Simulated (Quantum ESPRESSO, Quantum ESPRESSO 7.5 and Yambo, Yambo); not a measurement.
## Excitons of CdF2 (Fm-3m): kernels and approximations

How far does the k mesh set the exciton binding of CdF2 (Fm-3m)?

Method: PBE and many-body steps on it, plane waves, in Quantum ESPRESSO 7.5 and Yambo 5.3.0.

This is a report of a sequence of runs, with most program output left out.

### 1. The structure

The structure is cubic, space group Fm-3m (No. 225). The conventional cell has a = 5.388 Å, b = 5.388 Å, c = 5.388 Å, α = 90.00°, β = 90.00°, γ = 90.00°. Nearest to Cd lie 8 F at 2.33 Å. Nearest to F lie 4 Cd at 2.33 Å. Farther neighbours and most contacts between anions are not listed.

The cell and positions come from the Crystallography Open Database and are kept as given unless a step says otherwise.

### 2. Empty states on the mesh, 4×4×4 mesh, 105 bands

This step: Quantum ESPRESSO 7.5; DFT, PBE, plane waves, norm-conserving pseudopotentials.

The sums over transitions need many empty states on a uniform mesh; this step solves for them.

pw.in

```
&control
  calculation = 'nscf'
  prefix = 'x'
  outdir = 'o'
  pseudo_dir = 'pseudo'
/
&system
  ibrav = 0
  nat = 3
  ntyp = 2
  ecutwfc = 94.0
  nbnd = 105
  force_symmorphic = .true.
/
&electrons
  conv_thr = 1e-9
  electron_maxstep = 80
  diago_full_acc = .true.
  diago_thr_init = 5e-6
/
ATOMIC_SPECIES
  Cd 112.41 Cd.upf
  F 18.998 F.upf
CELL_PARAMETERS angstrom
  0.0000000000 2.6940000000 2.6940000000
  2.6940000000 -0.0000000000 2.6940000000
  2.6940000000 2.6940000000 -0.0000000000
ATOMIC_POSITIONS crystal
  Cd 0.0000000000 0.0000000000 0.0000000000
  F 0.2500000000 0.2500000000 0.2500000000
  F 0.7500000000 0.7500000000 0.7500000000
K_POINTS automatic
  4 4 4 0 0 0
```

Command:

```sh
$ OMP_NUM_THREADS=1 mpirun -n 4 pw.x -nk 4 -in pw.in > pw.out
```

Wall time 6.9 s (4 MPI ranks of Arm Neoverse V2, shared host); peak memory 0.35 GiB.

Numbers from this step:

```yaml
gap: 3.124 eV
k_of_the_valence_top: 0.25, -0.5, -0.25
k_of_the_conduction_bottom: 0, 0, 0
least_direct_gap: 3.619 eV
k_points_computed: 8
lowest_point_of_the_top_converged_band_above_the_valence_top: 93.6212 eV
```

On this mesh the gap is 3.124 eV.

The density comes from a self-consistent run that is not shown.

### 3. Conversion and set-up

This step: Yambo 5.3.0; conversion and set-up on PBE, plane waves, norm-conserving pseudopotentials.

The states are converted to the many-body program's format and the q mesh is built.

Command:

```sh
$ (cd o/x.save; p2y > p2y.log; mv SAVE ../..); yambo > setup.log
```

### 4. Screening and self-energy, 4×4×4 mesh, 105 bands, screening to 163.3 eV

Now the one-shot GW correction: screening in the RPA, then the self-energy of the levels asked for.

This step: G0W0 on PBE, plane waves, norm-conserving pseudopotentials.

gw1.in

```
HF_and_locXC
gw0
dyson
ppa
em1d
rim_cut
RandQpts= 1000000
RandGvec= 1 RL
EXXRLvcs= 94 Ry
VXCRLvcs= 376 Ry
Chimod= "HARTREE"
% BndsRnXp
 1 | 105 |
%
NGsBlkXp= 12 Ry
% LongDrXp
 1 | 1 | 1 |
%
% GbndRnge
 1 | 105 |
%
DysSolver= "n"
ExtendOut
PPAPntXp= 27.21138 eV
% QPkrange
 8 | 8 | 16 | 19 |
 1 | 1 | 16 | 19 |
%
```

Command:

```sh
$ OMP_NUM_THREADS=1 mpirun -n 4 yambo -F gw1.in -J gw1 -C gw1 > gw1.log
```

Numbers from this step:

* G0W0 gap on the points computed: 5.313 eV
* starting gap on the mesh: 3.124 eV
* k of the valence top: 0.25, -0.5, -0.25
* k of the conduction bottom: 0, 0, 0
* least direct G0W0 gap on the computed points: 6.069 eV

The gap on the mesh goes from 3.12 eV to 5.31 eV, a correction of +2.19 eV.

The gap opens by 2.189 eV; the next steps shift the empty bands rigidly by 2.450 eV, the correction at the start's least direct gap.

### 5. Empty states on the mesh, 4×4×4 mesh, 26 bands

This step: Quantum ESPRESSO 7.5; DFT, PBE, plane waves, norm-conserving pseudopotentials.

Changes to pw.in since step 2:

```diff
@@ -11,3 +11,3 @@
   ecutwfc = 94.0
-  nbnd = 105
+  nbnd = 26
   force_symmorphic = .true.
```

Command:

```sh
$ OMP_NUM_THREADS=1 mpirun -n 4 pw.x -nk 4 -in pw.in > pw.out
```

Wall time 1.6 s (4 MPI ranks); peak memory 0.06 GiB.

This step gave:

- gap: 3.124 eV
- k of the valence top: 0.25, -0.5, -0.25
- k of the conduction bottom: 0, 0, 0
- least direct gap: 3.619 eV
- k points computed: 8
- lowest point of the top converged band, above the valence top: 22.40 eV

On this mesh the gap is 3.124 eV.

### 6. Conversion and set-up

This step: Yambo 5.3.0; conversion and set-up on PBE, plane waves, norm-conserving pseudopotentials.

Command:

```sh
$ (cd o/x.save; p2y > p2y.log; mv SAVE ../..); yambo > setup.log
```

### 7. Excitons

Light makes an electron and a hole together. The Bethe-Salpeter equation adds their screened attraction and their exchange, in a window of bands around the gap.

This step: Bethe-Salpeter equation on PBE with a scissors shift, plane waves, norm-conserving pseudopotentials.

bse3.in

```
optics
bss
bse
em1s
dipoles
rim_cut
RandQpts= 1000000
RandGvec= 1 RL
Chimod= "HARTREE"
BSKmod= "SEX"
BSEmod= "resonant"
BSSmod= "d"
BSENGexx= 20 Ry
BSENGBlk= 4 Ry
% BSEQptR
 1 | 1 |
%
% BSEBands
 12 | 18 |
%
% BEnRange
 0 | 8 | eV
%
% BDmRange
 0.1 | 0.1 | eV
%
BEnSteps= 161
% BLongDir
 1 | 0 | 0 |
%
% BndsRnXs
 5 | 26 |
%
NGsBlkXs= 4 Ry
% LongDrXs
 1 | 1 | 1 |
%
% KfnQP_E
 2.45 | 1.0 | 1.0 |
%
WRbsWF
FFTGvecs= 42 Ry
```

Command:

```sh
$ OMP_NUM_THREADS=1 mpirun -n 4 yambo -F bse3.in -J bse3 -C bse3 > bse3.log
```

Numbers from this step:

| Item | Value |
| --- | --- |
| transitions in the window | 384 |
| direct gap of the transition levels | 6.069 eV |
| lowest state | 4.945 eV |
| first strong exciton (over a fiftieth of the strongest listed) | 5.443 eV |
| binding of the lowest state below the direct gap | 1.125 eV |
| Coulomb term of one mesh cell | 1.188 eV |

The binding is 0.95 times the screened Coulomb term of one mesh cell (1.19 eV), so it is not shown settled.

The lowest state lies at 4.945 eV, 1.125 eV under the direct gap.

Lines within 3 meV are set at the lowest of them, and the highest group, which the list may cut short, is left out. Lines of the exciton spectrum (strongest = 100):

```
position (eV)  lines merged  strength, relative
        4.945             3                 0.0
        5.443             3                  85
        6.360             3                 0.0
        6.648             3                 100
        6.780             3                 0.0
        6.790             2                 0.0
        6.814             3                 0.0
        6.867             2                 0.0
```

The ε₂ has structure finer than the step of the table below, so its rows give means over 0.25 eV, whole bins alone (the curve runs from 0 to 8 eV). Peaks (eV: height): BSE 5.450: 5.11, 6.650: 6.11, 7.600: 2.90; no electron-hole interaction 6.550: 2.01.

Field along x; broadening 0.1 eV; transition window only. Limits: finite bands, cutoff and mesh; d shell near the gap, gap tends to lie low; no spin-orbit coupling; coarse k mesh; exciton not shown settled in the k mesh. ε₂ against photon energy; means over each step:

```
photon energy (eV)      BSE  no electron-hole interaction
              0.25  0.00516                       0.00297
              0.50  0.00559                       0.00315
              0.75  0.00608                       0.00335
              1.00  0.00665                       0.00358
              1.25  0.00730                       0.00382
              1.50  0.00805                       0.00410
              1.75  0.00894                       0.00441
              2.00  0.00999                       0.00475
              2.25   0.0113                       0.00515
              2.50   0.0128                       0.00560
              2.75   0.0147                       0.00611
              3.00   0.0172                       0.00670
              3.25   0.0203                       0.00740
              3.50   0.0246                       0.00823
              3.75   0.0306                       0.00922
              4.00   0.0394                        0.0104
              4.25   0.0535                        0.0119
              4.50   0.0789                        0.0139
              4.75    0.134                        0.0164
              5.00    0.302                        0.0200
              5.25     1.46                        0.0252
              5.50     3.36                        0.0338
              5.75    0.673                        0.0500
              6.00    0.341                        0.0902
              6.25    0.514                         0.269
              6.50     2.52                          1.35
              6.75     3.41                         0.549
              7.00     1.10                         0.168
              7.25    0.891                         0.152
              7.50     1.96                         0.258
              7.75     1.29                          1.00
```

### 8. Triplet (no exchange term)

bse4.in, as its differences from bse3.in of step 7:

```diff
@@ -12,3 +12,3 @@
 BSSmod= "d"
-BSENGexx= 20 Ry
+BSENGexx= 1 RL
 BSENGBlk= 4 Ry
```

Command:

```sh
$ OMP_NUM_THREADS=1 mpirun -n 4 yambo -F bse4.in -J bse4,bse3_W -C bse4 > bse4.log
```

The lowest triplet lies at 4.917 eV; without spin-orbit coupling triplets are dark, so no spectrum is read.

### 9. Empty states on the mesh, 6×6×6 mesh, 26 bands

This step: Quantum ESPRESSO 7.5; DFT, PBE, plane waves, norm-conserving pseudopotentials.

Changes to pw.in since step 5:

```diff
@@ -32,2 +32,2 @@
 K_POINTS automatic
-  4 4 4 0 0 0
+  6 6 6 0 0 0
```

Command:

```sh
$ OMP_NUM_THREADS=1 mpirun -n 4 pw.x -nk 4 -in pw.in > pw.out
```

The job ended after 2.6 s (4 MPI ranks; peak memory 0.25 GiB; 9.8 s of CPU time).

Numbers from this step:

```
gap                                                           : 3.143 eV
k of the valence top                                          : 0.1667, -0.5, -0.3333
k of the conduction bottom                                    : 0, 0, 0
least direct gap                                              : 3.619 eV
k points computed                                             : 16
lowest point of the top converged band, above the valence top : 22.49 eV
```

On this mesh the gap is 3.143 eV.

### 10. Conversion and set-up

This step: Yambo 5.3.0; conversion and set-up on PBE, plane waves, norm-conserving pseudopotentials.

Command:

```sh
$ (cd o/x.save; p2y > p2y.log; mv SAVE ../..); yambo > setup.log
```

### 11. k mesh (6×6×6)

This step: Bethe-Salpeter equation on PBE with a scissors shift, plane waves, norm-conserving pseudopotentials.

bse6.in, as its differences from bse4.in of step 8:

```diff
@@ -12,3 +12,3 @@
 BSSmod= "d"
-BSENGexx= 1 RL
+BSENGexx= 20 Ry
 BSENGBlk= 4 Ry
```

Command:

```sh
$ OMP_NUM_THREADS=1 mpirun -n 4 yambo -F bse6.in -J bse6 -C bse6 > bse6.log
```

Numbers from this step:

```yaml
transitions_in_the_window: 1296
direct_gap_of_the_transition_levels: 6.069 eV
lowest_state: 5.222 eV
first_strong_exciton_over_a_fiftieth_of_the_strongest_listed: 5.697 eV
binding_of_the_lowest_state_below_the_direct_gap: 0.8474 eV
coulomb_term_of_one_mesh_cell: 0.7958 eV
```

The binding is 1.1 times the screened Coulomb term of one mesh cell (0.80 eV), so it is not shown settled.

The lowest state lies at 5.222 eV, 0.847 eV under the direct gap.

### 12. Triplet (no exchange term)

bse7.in, as its differences from bse6.in of step 11:

```diff
@@ -12,3 +12,3 @@
 BSSmod= "d"
-BSENGexx= 20 Ry
+BSENGexx= 1 RL
 BSENGBlk= 4 Ry
```

Command:

```sh
$ OMP_NUM_THREADS=1 mpirun -n 4 yambo -F bse7.in -J bse7,bse6_W -C bse7 > bse7.log
```

The lowest triplet lies at 5.189 eV; without spin-orbit coupling triplets are dark, so no spectrum is read.

### 13. Empty states on the mesh, 8×8×8 mesh, 26 bands

This step: Quantum ESPRESSO 7.5; DFT, PBE, plane waves, norm-conserving pseudopotentials.

Changes to pw.in since step 9:

```diff
@@ -32,2 +32,2 @@
 K_POINTS automatic
-  6 6 6 0 0 0
+  8 8 8 0 0 0
```

Command:

```sh
$ OMP_NUM_THREADS=1 mpirun -n 4 pw.x -nk 4 -in pw.in > pw.out
```

Wall time 4.2 s (4 MPI ranks); peak memory 0.25 GiB.

Numbers from this step:

```
gap                                                           : 3.124 eV
k of the valence top                                          : 0.25, -0.5, -0.25
k of the conduction bottom                                    : 0, 0, 0
least direct gap                                              : 3.619 eV
k points computed                                             : 29
lowest point of the top converged band, above the valence top : 22.28 eV
```

On this mesh the gap is 3.124 eV.

### 14. Conversion and set-up

This step: Yambo 5.3.0; conversion and set-up on PBE, plane waves, norm-conserving pseudopotentials.

Command:

```sh
$ (cd o/x.save; p2y > p2y.log; mv SAVE ../..); yambo > setup.log
```

### 15. k mesh (8×8×8)

This step: Bethe-Salpeter equation on PBE with a scissors shift, plane waves, norm-conserving pseudopotentials.

bse9.in, as its differences from bse7.in of step 12:

```diff
@@ -12,3 +12,3 @@
 BSSmod= "d"
-BSENGexx= 1 RL
+BSENGexx= 20 Ry
 BSENGBlk= 4 Ry
```

Command:

```sh
$ OMP_NUM_THREADS=1 mpirun -n 4 yambo -F bse9.in -J bse9 -C bse9 > bse9.log
```

Numbers from this step:

| Quantity | Value |
| --- | --- |
| transitions in the window | 3072 |
| direct gap of the transition levels | 6.069 eV |
| lowest state | 5.310 eV |
| first strong exciton (over a fiftieth of the strongest listed) | 5.740 eV |
| binding of the lowest state below the direct gap | 0.7596 eV |
| Coulomb term of one mesh cell | 0.5956 eV |

The binding is 1.3 times the screened Coulomb term of one mesh cell (0.60 eV), so it is not shown settled.

The lowest state lies at 5.310 eV, 0.760 eV under the direct gap.

The ε₂ has structure finer than the step of the table below, so its rows give means over 0.2 eV, whole bins alone (the curve runs from 0 to 8 eV). Peaks (eV: height): BSE 5.75: 6.54, 6.45: 3.34; no electron-hole interaction 6.75: 0.798, 7.25: 1.30, 7.65: 1.44, 7.90: 1.44.

Field along x; broadening 0.1 eV; transition window only. Limits: finite bands, cutoff and mesh; d shell near the gap, gap tends to lie low; no spin-orbit coupling; exciton not shown settled in the k mesh. ε₂ against photon energy; means over each step:

```
photon energy (eV)      BSE  no electron-hole interaction
               0.2  0.00509                       0.00292
               0.4  0.00542                       0.00306
               0.6  0.00578                       0.00321
               0.8  0.00618                       0.00338
               1.0  0.00663                       0.00355
               1.2  0.00713                       0.00374
               1.4  0.00770                       0.00395
               1.6  0.00833                       0.00418
               1.8  0.00906                       0.00443
               2.0  0.00988                       0.00470
               2.2   0.0108                       0.00500
               2.4   0.0119                       0.00533
               2.6   0.0132                       0.00570
               2.8   0.0148                       0.00610
               3.0   0.0166                       0.00656
               3.2   0.0188                       0.00708
               3.4   0.0216                       0.00766
               3.6   0.0250                       0.00833
               3.8   0.0294                       0.00910
               4.0   0.0353                       0.00999
               4.2   0.0432                        0.0110
               4.4   0.0546                        0.0123
               4.6   0.0717                        0.0138
               4.8   0.0997                        0.0156
               5.0    0.151                        0.0179
               5.2    0.264                        0.0209
               5.4    0.616                        0.0249
               5.6     2.68                        0.0306
               5.8     4.60                        0.0393
               6.0     1.26                        0.0546
               6.2     1.26                        0.0891
               6.4     2.64                         0.227
               6.6     1.51                         0.600
               6.8    0.987                         0.625
               7.0    0.991                         0.419
               7.2     1.02                          1.07
               7.4     1.07                          1.16
               7.6     1.34                          1.33
               7.8     1.37                          1.29
```

### 16. Triplet (no exchange term)

bse10.in, as its differences from bse9.in of step 15:

```diff
@@ -12,3 +12,3 @@
 BSSmod= "d"
-BSENGexx= 20 Ry
+BSENGexx= 1 RL
 BSENGBlk= 4 Ry
```

Command:

```sh
$ OMP_NUM_THREADS=1 mpirun -n 4 yambo -F bse10.in -J bse10,bse9_W -C bse10 > bse10.log
```

The lowest triplet lies at 5.267 eV; without spin-orbit coupling triplets are dark, so no spectrum is read.

### 17. Empty states on the mesh, 10×10×10 mesh, 26 bands

This step: Quantum ESPRESSO 7.5; DFT, PBE, plane waves, norm-conserving pseudopotentials.

Changes to pw.in since step 13:

```diff
@@ -32,2 +32,2 @@
 K_POINTS automatic
-  8 8 8 0 0 0
+  10 10 10 0 0 0
```

Command:

```sh
$ OMP_NUM_THREADS=1 mpirun -n 4 pw.x -nk 4 -in pw.in > pw.out
```

Elapsed: 5.8 s, on 4 MPI ranks; peak memory 0.25 GiB; 23 s of CPU time.

Numbers from this step:

```yaml
gap: 3.131 eV
k_of_the_valence_top: 0.2, -0.5, -0.3
k_of_the_conduction_bottom: 0, 0, 0
least_direct_gap: 3.619 eV
k_points_computed: 47
lowest_point_of_the_top_converged_band_above_the_valence_top: 22.29 eV
```

On this mesh the gap is 3.131 eV.

### 18. Conversion and set-up

This step: Yambo 5.3.0; conversion and set-up on PBE, plane waves, norm-conserving pseudopotentials.

Command:

```sh
$ (cd o/x.save; p2y > p2y.log; mv SAVE ../..); yambo > setup.log
```

### 19. k mesh (10×10×10)

This step: Bethe-Salpeter equation on PBE with a scissors shift, plane waves, norm-conserving pseudopotentials.

bse12.in, as its differences from bse10.in of step 16:

```diff
@@ -12,3 +12,3 @@
 BSSmod= "d"
-BSENGexx= 1 RL
+BSENGexx= 20 Ry
 BSENGBlk= 4 Ry
@@ -18,3 +18,3 @@
 % BSEBands
- 12 | 18 |
+ 15 | 18 |
 %
```

Command:

```sh
$ OMP_NUM_THREADS=1 mpirun -n 4 yambo -F bse12.in -J bse12 -C bse12 > bse12.log
```

Numbers from this step:

```yaml
transitions_in_the_window: 3000
direct_gap_of_the_transition_levels: 6.069 eV
lowest_state: 5.411 eV
first_strong_exciton_over_a_fiftieth_of_the_strongest_listed: 5.891 eV
binding_of_the_lowest_state_below_the_direct_gap: 0.6580 eV
coulomb_term_of_one_mesh_cell: 0.4762 eV
```

The binding is 1.4 times the screened Coulomb term of one mesh cell (0.48 eV), so it is not shown settled.

The lowest state lies at 5.411 eV, 0.658 eV under the direct gap.

The window of bands is narrower than in the first exciton run, so this row is not like for like with it.

The program warns that the window of bands cuts a degenerate level, which breaks the symmetry of states and spectrum.

### 20. Triplet (no exchange term)

bse13.in, as its differences from bse12.in of step 19:

```diff
@@ -12,3 +12,3 @@
 BSSmod= "d"
-BSENGexx= 20 Ry
+BSENGexx= 1 RL
 BSENGBlk= 4 Ry
```

Command:

```sh
$ OMP_NUM_THREADS=1 mpirun -n 4 yambo -F bse13.in -J bse13,bse12_W -C bse13 > bse13.log
```

The lowest triplet lies at 5.381 eV; without spin-orbit coupling triplets are dark, so no spectrum is read.

The program warns that the window of bands cuts a degenerate level, which breaks the symmetry of states and spectrum.

### 21. Empty states on the mesh, 12×12×12 mesh, 26 bands

This step: Quantum ESPRESSO 7.5; DFT, PBE, plane waves, norm-conserving pseudopotentials.

Changes to pw.in since step 17:

```diff
@@ -32,2 +32,2 @@
 K_POINTS automatic
-  10 10 10 0 0 0
+  12 12 12 0 0 0
```

Command:

```sh
$ OMP_NUM_THREADS=1 mpirun -n 4 pw.x -nk 4 -in pw.in > pw.out
```

Elapsed: 8.5 s, on 4 MPI ranks; peak memory 0.25 GiB.

This step gave:

```
gap                                                           : 3.124 eV
k of the valence top                                          : 0.25, -0.5, -0.25
k of the conduction bottom                                    : 0, 0, 0
least direct gap                                              : 3.619 eV
k points computed                                             : 72
lowest point of the top converged band, above the valence top : 22.27 eV
```

On this mesh the gap is 3.124 eV.

### 22. Conversion and set-up

This step: Yambo 5.3.0; conversion and set-up on PBE, plane waves, norm-conserving pseudopotentials.

Command:

```sh
$ (cd o/x.save; p2y > p2y.log; mv SAVE ../..); yambo > setup.log
```

(Part 1 of 2 ends here.)

[Paths, hosts, dates, memory and timing lines, banners, echoed tables and standing remarks are left out of the program output.]

[Logs are printed without paths, hosts, clocks, repeated set-up lines and the standing remarks that a program may print on its own settings, such as how far it seeks lower states.]

[Runs of the session that timed out or met a known fault of the program may be left out.]

[Hosts, paths, dates, database ids (printed as entryN), source tags and the programs' standing remarks are cut or masked in the printed files.]
